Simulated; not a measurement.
# Lattice dynamics of GeCl2 (model cell, started as rutile)

Aim: the vibrations of GeCl2 (model cell, started as rutile), their spectra, and whether the structure is stable.

Method: DFT r2SCAN, scalar-relativistic, plane waves, PAW.

The structure was built from a prototype and need not be the compound's stable phase.

## Step 1: The structure

The structure is tetragonal, space group P4_2/mnm (No. 136). The conventional cell has a = 6.314 Å, b = 6.314 Å, c = 4.073 Å, α = 90.00°, β = 90.00°, γ = 90.00°. Nearest to Ge lie 6 Cl at 2.68 to 2.72 Å. Nearest to Cl lie 3 Ge at 2.68 to 2.72 Å. Farther neighbours and most contacts between anions are not listed.

## Step 2: Bringing the structure to rest

Harmonic phonons are second derivatives at a point where the forces vanish, and they are wanted at zero stress, so atoms and cell are relaxed first.

Input file input.yaml:

```yaml
crystal:
  lattice:
    - [6.3143, 0.0, 0.0]
    - [0.0, 6.3143, 0.0]
    - [0.0, 0.0, 4.07272]
  atoms:
    - { symbol: Ge, position: [0.0, 0.0, 0.0] }
    - { symbol: Ge, position: [0.5, 0.5, 0.5] }
    - { symbol: Cl, position: [0.305, 0.305, 0.0] }
    - { symbol: Cl, position: [0.695, 0.695, 0.0] }
    - { symbol: Cl, position: [0.805, 0.195, 0.5] }
    - { symbol: Cl, position: [0.195, 0.805, 0.5] }
kpoints:
  mp_grid: { grid: [4, 4, 6] }
hamiltonian:
  xc: r2scan
scf:
  occupations: { method: gaussian, width: 0.02 }
output:
  forces: true
  stress: true
  eigenvalues: true
relax:
  adjacent_minimum: "off"
  f_tol: 0.005
  max_steps: 80
  cell: { stress_tol: 0.05 }
```

Command:

```sh
$ dft run input.yaml --threads 8 --pin off --max-ram 14336MiB --backend cpu --events-out ev --progress --plain --runs-dir out
```

Numbers of over 12 decimals in the logs are rounded to 6 here.

The log of the run:

```text
Engine: dft, aarch64-unknown-linux-gnu
Pseudopotentials: kind: paw
Pseudopotential: Ge, paw, valence charge 14, recommended cutoff 500 eV (meta_gga), Ge.paw
Pseudopotential: Cl, paw, valence charge 7, recommended cutoff 500 eV (meta_gga), Cl.paw
Functional definition: r2SCAN
  parameter k0 = 0.174
  parameter k1 = 0.065
  parameter a1 = 4.9479
  exchange = r2scan_x(k0 = k0, k1 = k1, a1 = a1)
  correlation = r2scan_c
Crystal: 6 atoms, lattice volume = 162.381 Å³
Basis set: ecut = 500 eV, 4147 PW (Γ), exchange–correlation on 192×192×120 points (64 copies of the dense FFT grid, shifted against one another)
Bands: 34, of which v1, the nominal top of the filled ones, is band 28 counted from 1 (27 counted from 0)
Symmetry: 16 space group operations
Space group: P42/mnm (ITA 136), of the structure as read, at distance tolerance 5.5e-5 Å
k-points: 24 of 96
Non-local potential: Ge, projectors of the file, l = 0: 2, l = 1: 2, l = 2: 3, l = 3: 1
Non-local potential: Cl, projectors of the file, l = 0: 2, l = 1: 2, l = 2: 2
PAW form: soft (Blöchl's): semilocal exchange-correlation on the pseudo side does not see the compensation charge
PAW frozen core: Ge, regenerated for the run's functional (the file was generated under x = pbe(κ = 0.804, μ = 0.219515), c = pbe(β = 0.066725))
PAW frozen core: Cl, regenerated for the run's functional (the file was generated under x = pbe(κ = 0.804, μ = 0.219515), c = pbe(β = 0.066725))
PAW one-centre angular grid: Ge, 590 points (default); XC on 160 Gauss nodes
PAW one-centre angular grid: Cl, 302 points (default); XC on 160 Gauss nodes
Initial density: superposition of atomic densities (neutral atoms: chi_scale 0, normalization atom), corrected by the library's trained network
Initial wavefunctions: pseudopotential atomic-orbital guess
Functional: x = r2scan, c = r2scan; τ floored in thin density (d = 2e-4 eV/Å³)
SCF iter   1: F=—  HF=-12944.666443 eV  |F-HF|=—  |Δ(HF+E_count)|=         —  Δρ=4.63e-3  dr2=1.80e-2  dr2_τ=7.36e-3  ethr=1.77e-3  ⟨swp⟩=6.8  Hψ=3438  notcnv=0
preconditioner: auto → Resta (q_TF=auto, 2.285 Å⁻¹)  ε∞=3.9  [insulator: Δε(μ)=2.515 eV  Ē_g=10.243 eV  σ=0.020 eV  W_gap=1.00  n_scr=38 (ndim 8)  ℏωp=17.5 eV  f_vac=0.117  D(μ)=0.00/eV (n_scr^D=0)  ε∞_Penn≈3.9]
SCF iter   2: F=—  HF=-12944.680017 eV  |F-HF|=—  |Δ(HF+E_count)|=   1.36e-2  Δρ=2.27e-3  dr2=6.62e-3  dr2_τ=1.26e-4  ethr=3.22e-5  ⟨swp⟩=2.0  Hψ=1785  notcnv=0  defer=39
SCF iter   3: F=—  HF=-12944.679890 eV  |F-HF|=—  |Δ(HF+E_count)|=   1.27e-4  Δρ=9.86e-4  dr2=1.28e-3  dr2_τ=2.85e-5  ethr=1.18e-5  ⟨swp⟩=2.2  Hψ=1098  notcnv=0  defer=39
SCF iter   4: F=—  HF=-12944.679905 eV  |F-HF|=—  |Δ(HF+E_count)|=   1.56e-5  Δρ=1.21e-4  dr2=1.47e-5  dr2_τ=8.97e-7  ethr=2.28e-6  ⟨swp⟩=2.0  Hψ=1113  notcnv=0  defer=39
SCF iter   5: F=—  HF=-12944.680004 eV  |F-HF|=—  |Δ(HF+E_count)|=   9.89e-5  Δρ=2.80e-5  dr2=2.18e-6  dr2_τ=2.16e-7  ethr=2.62e-8  ⟨swp⟩=2.1  Hψ=1229  notcnv=0  defer=39
SCF iter   6: F=—  HF=-12944.680005 eV  |F-HF|=—  |Δ(HF+E_count)|=   5.85e-7  Δρ=7.54e-6  dr2=1.73e-7  dr2_τ=8.01e-9  ethr=3.89e-9  ⟨swp⟩=2.0  Hψ=1121  notcnv=0  defer=39
SCF iter   7: F=-12944.680005 eV  HF=-12944.680005 eV  |F-HF|=1.06e-8  |Δ(HF+E_count)|=   1.25e-7  Δρ=2.66e-6  dr2=1.50e-8  dr2_τ=7.52e-10  ethr=1.79e-10  ⟨swp⟩=8.6  Hψ=3344  notcnv=0
SCF 1 converged in 7 iterations: F = -12944.680005 eV  dr2 = 1.50e-8
  greatest PAW one-centre occupation: 0.998 electrons in one spin orbital (limit 2), on the Ge atom at site 1 (counted from 0), in its partial waves of l = 2
relax step   1: F+E_penalty+E_count = -12944.68000475 eV  Δ(F+E_penalty+E_count) = +0.000e0 eV  max|allowed force component| = 1.143e-1 eV/Å  Δτ_max = 0.0000 Å  P = -0.889 GPa  Ω = 162.381 Å³  (7 SCF iters, dr2 threshold 1.00e-7 eV, accepted)
Crystal: 6 atoms, lattice volume = 157.306 Å³
Basis set: ecut = 500 eV, 4011 PW (Γ), exchange–correlation on 192×192×120 points (64 copies of the dense FFT grid, shifted against one another)
Initial density: handed on by an earlier stage of this run
Initial wavefunctions: those handed on with the density
iter 1 solved again at ethr=2.11e-5 eV; its pass at ethr=3.10e-3 eV (dr2=1.18e-2 eV) is discarded
SCF iter   1: F=—  HF=-12944.744859 eV  |F-HF|=—  |Δ(HF+E_count)|=         —  Δρ=2.81e-3  dr2=1.22e-2  dr2_τ=1.73e-1  ethr=2.11e-5  ⟨swp⟩=2.4  Hψ=4462  notcnv=0
preconditioner: auto → Resta (q_TF=auto, 2.297 Å⁻¹)  ε∞=3.9  [insulator: Δε(μ)=2.110 eV  Ē_g=10.363 eV  σ=0.020 eV  W_gap=1.00  n_scr=38 (ndim 8)  ℏωp=17.8 eV  f_vac=0.104  D(μ)=0.00/eV (n_scr^D=0)  ε∞_Penn≈3.9]
SCF iter   2: F=—  HF=-12944.715585 eV  |F-HF|=—  |Δ(HF+E_count)|=   2.93e-2  Δρ=1.35e-3  dr2=2.09e-3  dr2_τ=1.03e-4  ethr=2.11e-5  ⟨swp⟩=3.0  Hψ=1506  notcnv=0
SCF iter   3: F=—  HF=-12944.715630 eV  |F-HF|=—  |Δ(HF+E_count)|=   4.52e-5  Δρ=4.82e-4  dr2=3.87e-4  dr2_τ=1.25e-5  ethr=3.74e-6  ⟨swp⟩=2.2  Hψ=1493  notcnv=0
SCF iter   4: F=—  HF=-12944.715768 eV  |F-HF|=—  |Δ(HF+E_count)|=   1.39e-4  Δρ=1.23e-4  dr2=2.33e-5  dr2_τ=1.56e-6  ethr=6.92e-7  ⟨swp⟩=2.0  Hψ=1488  notcnv=0
SCF iter   5: F=—  HF=-12944.715790 eV  |F-HF|=—  |Δ(HF+E_count)|=   2.13e-5  Δρ=5.53e-5  dr2=3.53e-6  dr2_τ=1.24e-7  ethr=4.15e-8  ⟨swp⟩=2.0  Hψ=1488  notcnv=0
SCF iter   6: F=-12944.715793 eV  HF=-12944.715793 eV  |F-HF|=7.12e-8  |Δ(HF+E_count)|=   3.62e-6  Δρ=6.73e-6  dr2=6.39e-8  dr2_τ=6.35e-9  ethr=1.07e-9  ⟨swp⟩=7.0  Hψ=3418  notcnv=0
SCF 2 converged in 6 iterations: F = -12944.715793 eV  dr2 = 6.39e-8
relax step   2: F+E_penalty+E_count = -12944.71579326 eV  Δ(F+E_penalty+E_count) = -3.579e-2 eV  max|allowed force component| = 2.806e-2 eV/Å  Δτ_max = 0.0619 Å  P = +0.042 GPa  Ω = 157.306 Å³  energy of the carried Pulay correction = +7.144e-4 eV  (6 SCF iters, dr2 threshold 6.00e-7 eV, accepted)
Crystal: 6 atoms, lattice volume = 157.576 Å³
Basis set: ecut = 500 eV, 4027 PW (Γ), exchange–correlation on 192×192×120 points (64 copies of the dense FFT grid, shifted against one another)
iter 1 solved again at ethr=1.90e-7 eV; its pass at ethr=3.10e-3 eV (dr2=1.06e-4 eV) is discarded
SCF iter   1: F=—  HF=-12944.716184 eV  |F-HF|=—  |Δ(HF+E_count)|=         —  Δρ=2.80e-4  dr2=1.01e-4  dr2_τ=1.76e-3  ethr=1.90e-7  ⟨swp⟩=3.0  Hψ=4164  notcnv=0
preconditioner: auto → Resta (q_TF=auto, 2.296 Å⁻¹)  ε∞=3.9  [insulator: Δε(μ)=2.190 eV  Ē_g=10.404 eV  σ=0.020 eV  W_gap=1.00  n_scr=38 (ndim 8)  ℏωp=17.7 eV  f_vac=0.108  D(μ)=0.00/eV (n_scr^D=0)  ε∞_Penn≈3.9]
SCF iter   2: F=—  HF=-12944.716642 eV  |F-HF|=—  |Δ(HF+E_count)|=   4.58e-4  Δρ=1.34e-4  dr2=2.65e-5  dr2_τ=6.65e-7  ethr=1.81e-7  ⟨swp⟩=2.0  Hψ=1389  notcnv=0
SCF iter   3: F=—  HF=-12944.716706 eV  |F-HF|=—  |Δ(HF+E_count)|=   6.45e-5  Δρ=4.31e-5  dr2=2.22e-6  dr2_τ=2.17e-7  ethr=4.73e-8  ⟨swp⟩=2.0  Hψ=1152  notcnv=0
SCF iter   4: F=—  HF=-12944.716708 eV  |F-HF|=—  |Δ(HF+E_count)|=   1.47e-6  Δρ=2.10e-5  dr2=4.87e-7  dr2_τ=1.34e-8  ethr=3.96e-9  ⟨swp⟩=2.0  Hψ=1488  notcnv=0
SCF iter   5: F=-12944.716708 eV  HF=-12944.716708 eV  |F-HF|=9.21e-9  |Δ(HF+E_count)|=   5.37e-7  Δρ=6.14e-6  dr2=4.55e-8  dr2_τ=2.69e-9  ethr=1.00e-10  ⟨swp⟩=3.0  Hψ=3444  notcnv=0
SCF 3 converged in 5 iterations: F = -12944.716708 eV  dr2 = 4.55e-8
relax step   3: F+E_penalty+E_count = -12944.71670808 eV  Δ(F+E_penalty+E_count) = -9.148e-4 eV  max|allowed force component| = 3.465e-3 eV/Å  Δτ_max = 0.0059 Å  P = +0.013 GPa  Ω = 157.576 Å³  energy of the carried Pulay correction = +6.758e-4 eV  (5 SCF iters, dr2 threshold 5.60e-8 eV, accepted)
[...]
relax step   4: F+E_penalty+E_count = -12944.71684746 eV  Δ(F+E_penalty+E_count) = -1.394e-4 eV  max|allowed force component| = 9.830e-5 eV/Å  Δτ_max = 0.0004 Å  P = -0.011 GPa  Ω = 157.689 Å³  energy of the carried Pulay correction = +6.597e-4 eV  (5 SCF iters, dr2 threshold 1.10e-8 eV, accepted)
Initial wavefunctions: pseudopotential atomic-orbital guess (no wavefunctions were taken with the density)
iter 1 solved again at ethr=1.26e-7 eV; its pass at ethr=3.10e-3 eV (dr2=7.08e-5 eV) is discarded
SCF iter   1: F=—  HF=-12944.716166 eV  |F-HF|=—  |Δ(HF+E_count)|=         —  Δρ=3.79e-5  dr2=2.55e-7  dr2_τ=1.31e-6  ethr=1.26e-7  ⟨swp⟩=3.0  Hψ=5475  notcnv=0
preconditioner: auto → Resta (q_TF=auto, 2.296 Å⁻¹)  ε∞=3.9  [insulator: Δε(μ)=2.169 eV  Ē_g=10.400 eV  σ=0.020 eV  W_gap=1.00  n_scr=38 (ndim 8)  ℏωp=17.7 eV  f_vac=0.107  D(μ)=0.00/eV (n_scr^D=0)  ε∞_Penn≈3.9]
SCF iter   2: F=—  HF=-12944.716235 eV  |F-HF|=—  |Δ(HF+E_count)|=   6.88e-5  Δρ=2.07e-5  dr2=9.75e-8  dr2_τ=6.32e-8  ethr=4.55e-10  ⟨swp⟩=2.0  Hψ=1488  notcnv=0
SCF iter   3: F=—  HF=-12944.716235 eV  |F-HF|=—  |Δ(HF+E_count)|=   4.10e-7  Δρ=4.56e-6  dr2=5.44e-9  dr2_τ=3.42e-9  ethr=1.74e-10  ⟨swp⟩=2.0  Hψ=1248  notcnv=0
SCF iter   4: F=—  HF=-12944.716235 eV  |F-HF|=—  |Δ(HF+E_count)|=   1.74e-8  Δρ=5.02e-7  dr2=2.58e-10  dr2_τ=1.77e-11  ethr=9.71e-12  ⟨swp⟩=2.0  Hψ=1488  notcnv=0
SCF iter   5: F=-12944.716235 eV  HF=-12944.716235 eV  |F-HF|=2.36e-11  |Δ(HF+E_count)|=  2.29e-10  Δρ=1.09e-7  dr2=1.47e-11  dr2_τ=1.35e-12  ethr=1.00e-12  ⟨swp⟩=4.6  Hψ=2898  notcnv=0
SCF 5 converged in 5 iterations: F = -12944.716235 eV  dr2 = 1.47e-11
relax step   5: F+E_penalty+E_count = -12944.71623518 eV  Δ(F+E_penalty+E_count) = +6.123e-4 eV  max|allowed force component| = 7.272e-5 eV/Å  Δτ_max = 0.0000 Å  P = -0.014 GPa  Ω = 157.689 Å³  stress off target by 2.68e-2 GPa  SCF on the basis re-selected at this cell (its energy is not comparable with the rows above)  (5 SCF iters)
basis re-selected at this cell: Δ(F+E_penalty+E_count) = +6.123e-4 eV, ΔP = -0.002 GPa vs the last step (what re-selecting the basis moved, of the pressure what is left beyond the Pulay correction that the steps carried, after the strain that the cell walked since its last selection, with what the two solves' SCF thresholds leave and, on support functions, any second-order correction that the steps lacked; it is no m [...]
SCF converged after 5 iterations
Free energy (F): -12944.716235 eV
Harris-Foulkes:  -12944.716235 eV  (|F-HF|=2.36e-11)
Internal energy: -12944.716235 eV  (E = F + TS)
E sigma→0 (E₀):  -12944.716235 eV
Fermi energy:    4.407731 eV
--- Per-component energies (eV) ---
  E_band       = -546.031588
  E_kinetic    = 855.305437
  E_local      = -6642.793411  (includes V_loc(G=0)·N_el)
  E_nonlocal   = 937.980915
  E_hartree    = 2768.351616
  E_xc         = -551.033862
  E_vxc        = -669.924086  (∫ρ·V_xc dr)
  E_paw        = -6716.525290  (= ΣΔE_a)
  E_vpaw       = -599.489769  (= ΣTr[D̂ρ^β])
  E_aug_tail   = 0.000175  (compensation charges beyond the density's cutoff)
  E_vtau       = 36.185861  (kinetic-family band-sum trace: ∫τ·v_τ [+ j·A + Jᵃ·Aᵃ] dr)
  E_ewald      = -3593.284657
  E_core_change = -2.717159  (= ΣΔE_core)
  E_smearing   = -0.000000  (= −TS)
  E_closure    = -0.000000  (closes the sum)
  Σ components = -12944.716235   (vs F -12944.716235, Δ=0.00e0)
--- Forces (eV/Å), atoms counted from 1 ---
  atom   1  Ge     0.00000000    -0.00000000     0.00000000
  atom   2  Ge    -0.00000000    -0.00000000     0.00000000
  atom   3  Cl    -0.00007272    -0.00007272    -0.00000000
  atom   4  Cl     0.00007272     0.00007272     0.00000000
  atom   5  Cl    -0.00007272     0.00007272     0.00000000
  atom   6  Cl     0.00007272    -0.00007272     0.00000000
  max |Σ_I F_I| component: 4.34e-19 eV/Å
--- Stress (GPa, compression-positive) ---
       -0.007367      -0.000000       0.000000
       -0.000000      -0.007367      -0.000000
        0.000000      -0.000000      -0.026848
  P = ⅓ Tr σ = -0.0139 GPa (-0.139 kbar)
--- Band table (eV; the first three rows and the last of 24) ---
  k-point 0: bands = [... 24 lower, 1.2168, 1.2168, 1.6205, 3.1454, 5.6695, 5.6695, 6.3304, 8.2159, ... 2 higher]
  k-point 1: bands = [... 24 lower, 1.1709, 1.2952, 1.5107, 3.3235, 6.2976, 6.2976, 6.3860, 8.2480, ... 2 higher]
  k-point 2: bands = [... 24 lower, 0.9638, 1.1863, 1.7943, 3.0682, 6.9471, 7.1971, 7.1971, 8.2585, ... 2 higher]
  k-point 23: bands = [... 24 lower, 1.0403, 1.0403, 1.7803, 1.7803, 7.3975, 7.3975, 7.6098, 7.6098, ... 2 higher]
--- Relaxed structure (4 steps of the walk, 4 accepted, 1 SCFs on fresh bases) ---
  F+E_penalty+E_count = -12944.71623518 eV   max|allowed force component| = 7.272e-5 eV/Å   (the final SCF, on the basis selected at the relaxed cell)
  cell:  # Å, volume = 157.6887 Å³
    - [6.320593, 0, 0]
    - [0, 6.320593, 0]
    - [0, 0, 3.947163]
  atoms:
    - { symbol: Ge, position: [-1.6025878207451918e-19, 3.4627343983958643e-19, 0] }
    - { symbol: Ge, position: [0.5, 0.5, 0.500000] }
    - { symbol: Cl, position: [0.298692, 0.298692, 0] }
    - { symbol: Cl, position: [0.701308, 0.701308, 0] }
    - { symbol: Cl, position: [0.798692, 0.201308, 0.500000] }
    - { symbol: Cl, position: [0.201308, 0.798692, 0.500000] }
```

It took 19 s on 8 threads of Arm Neoverse N1, shared host; peak memory 1 GiB.

Relaxation path:

```tsv
step	energy less that of the first step (eV)	largest force component (eV/Å)	pressure (GPa)	volume (Å³)
1	0.0000	0.1143	-0.89	162.38
2	-0.0358	0.0281	0.04	157.31
3	-0.0367	0.0035	0.01	157.58
4	-0.0368	0.0001	-0.01	157.69
5*	-0.0362	0.0001	-0.01	157.69
```

Relaxation steps marked * repeat the geometry before them on a plane-wave basis chosen anew for their cell, so energy and pressure can jump there.

The run keeps the 16 symmetry operations that it works with, so distortions that break them were not tested.

```tsv
conventional cell, symmetrised	before	after	change
a (Å)	6.314	6.321	+0.1 %
b (Å)	6.314	6.321	+0.1 %
c (Å)	4.073	3.947	-3.1 %
volume (Å³/atom)	27.06	26.28	-2.9 %
```

The atoms that moved most (Å, as changes of fractional coordinates times the final cell):

```tsv
atom	dx	dy	dz	length
Cl4	0.040	0.040	0.000	0.056
Cl3	-0.040	-0.040	0.000	0.056
Cl6	0.040	-0.040	0.000	0.056
Cl5	-0.040	0.040	0.000	0.056
```

The relaxed structure:

```xyz
6
Lattice="6.3206 0.0000 0.0000 0.0000 6.3206 0.0000 0.0000 0.0000 3.9472" Properties=species:S:1:pos:R:3 pbc="T T T"
Ge    0.0000    0.0000    0.0000
Ge    3.1603    3.1603    1.9736
Cl    1.8879    1.8879    0.0000
Cl    4.4327    4.4327    0.0000
Cl    5.0482    1.2724    1.9736
Cl    1.2724    5.0482    1.9736
```

This step gave:

| Item | Value |
| --- | --- |
| pressure | -0.01386 GPa |
| gap on the k-mesh | 2.169 eV |
| volume per atom | 26.28 Å³ |
| direct gap on mesh | 2.524 eV |

In this step the volume went from 27.06 to 26.28 Å³/atom.

## Step 3: Relaxing to small forces for the phonons

Phonons need a cell at rest on their own settings, so the relaxation is repeated with tight tolerances on forces and stress on the k mesh and occupations of the first response run.

Input file input.yaml:

```yaml
crystal:
  lattice:
    - [6.3205931652, 0.0, 0.0]
    - [0.0, 6.3205931652, 0.0]
    - [0.0, 0.0, 3.9471626866]
  atoms:
    - { symbol: Ge, position: [0.0, 0.0, 0.0] }
    - { symbol: Ge, position: [0.5, 0.5, 0.5] }
    - { symbol: Cl, position: [0.2986924985, 0.2986924985, 0.0] }
    - { symbol: Cl, position: [0.7013075015, 0.7013075015, 0.0] }
    - { symbol: Cl, position: [0.7986924985, 0.2013075015, 0.5] }
    - { symbol: Cl, position: [0.2013075015, 0.7986924985, 0.5] }
kpoints:
  mp_grid: { grid: [4, 4, 8] }
hamiltonian:
  xc: r2scan
scf:
  occupations: { method: fixed }
output:
  forces: true
  stress: true
  eigenvalues: true
relax:
  adjacent_minimum: "off"
  f_tol: 0.001
  max_steps: 60
  cell: { stress_tol: 0.01 }
```

The log of the run:

```text
[...]
Crystal: 6 atoms, lattice volume = 157.689 Å³
Basis set: ecut = 500 eV, 4059 PW (Γ), exchange–correlation on 192×192×120 points (64 copies of the dense FFT grid, shifted against one another)
Bands: 34, of which v1, the nominal top of the filled ones, is band 28 counted from 1 (27 counted from 0)
Symmetry: 16 space group operations
[...]
k-points: 30 of 128
[...]
cell:  # Å, volume = 157.6214 Å³
    - [6.320785, 0, 0.0]
    - [0, 6.320785, 0.0]
    - [0.0, 0.0, 3.945237]
  atoms:
    - { symbol: Ge, position: [0, 0, 0.0] }
    - { symbol: Ge, position: [0.5, 0.5, 0.500000] }
    - { symbol: Cl, position: [0.298644, 0.298644, 0.0] }
    - { symbol: Cl, position: [0.701356, 0.701356, 0.0] }
    - { symbol: Cl, position: [0.798644, 0.201356, 0.500000] }
    - { symbol: Cl, position: [0.201356, 0.798644, 0.500000] }
[key lines of the parts left out:]
SCF converged after 5 iterations
Free energy (F): -12944.716357 eV
Fermi energy:    3.298499 eV
P = ⅓ Tr σ = 0.0017 GPa (0.017 kbar)
```

It took 14 s on 8 threads; peak memory 1 GiB; 1.8 min of CPU time.

Little changed from the start: no atom moved by 0.005 Å and no cell edge by 0.1 %.

This step gave:

```
pressure           : 0.001720 GPa
gap on the k-mesh  : 2.197 eV
volume per atom    : 26.27 Å³
direct gap on mesh : 2.521 eV
```

The largest force component left is 0.22 meV/Å and the pressure is 0.002 GPa, within the tolerances set. The cell now holds 26.27 Å³/atom.

[end of part 1 of 2]

[Logs are printed without paths, hosts, clocks, repeated set-up lines and the standing remarks that a program may print on its own settings, such as how far it seeks lower states.]

[Hosts, paths, dates, database ids (printed as entryN), source tags and the programs' standing remarks are cut or masked in the printed files.]
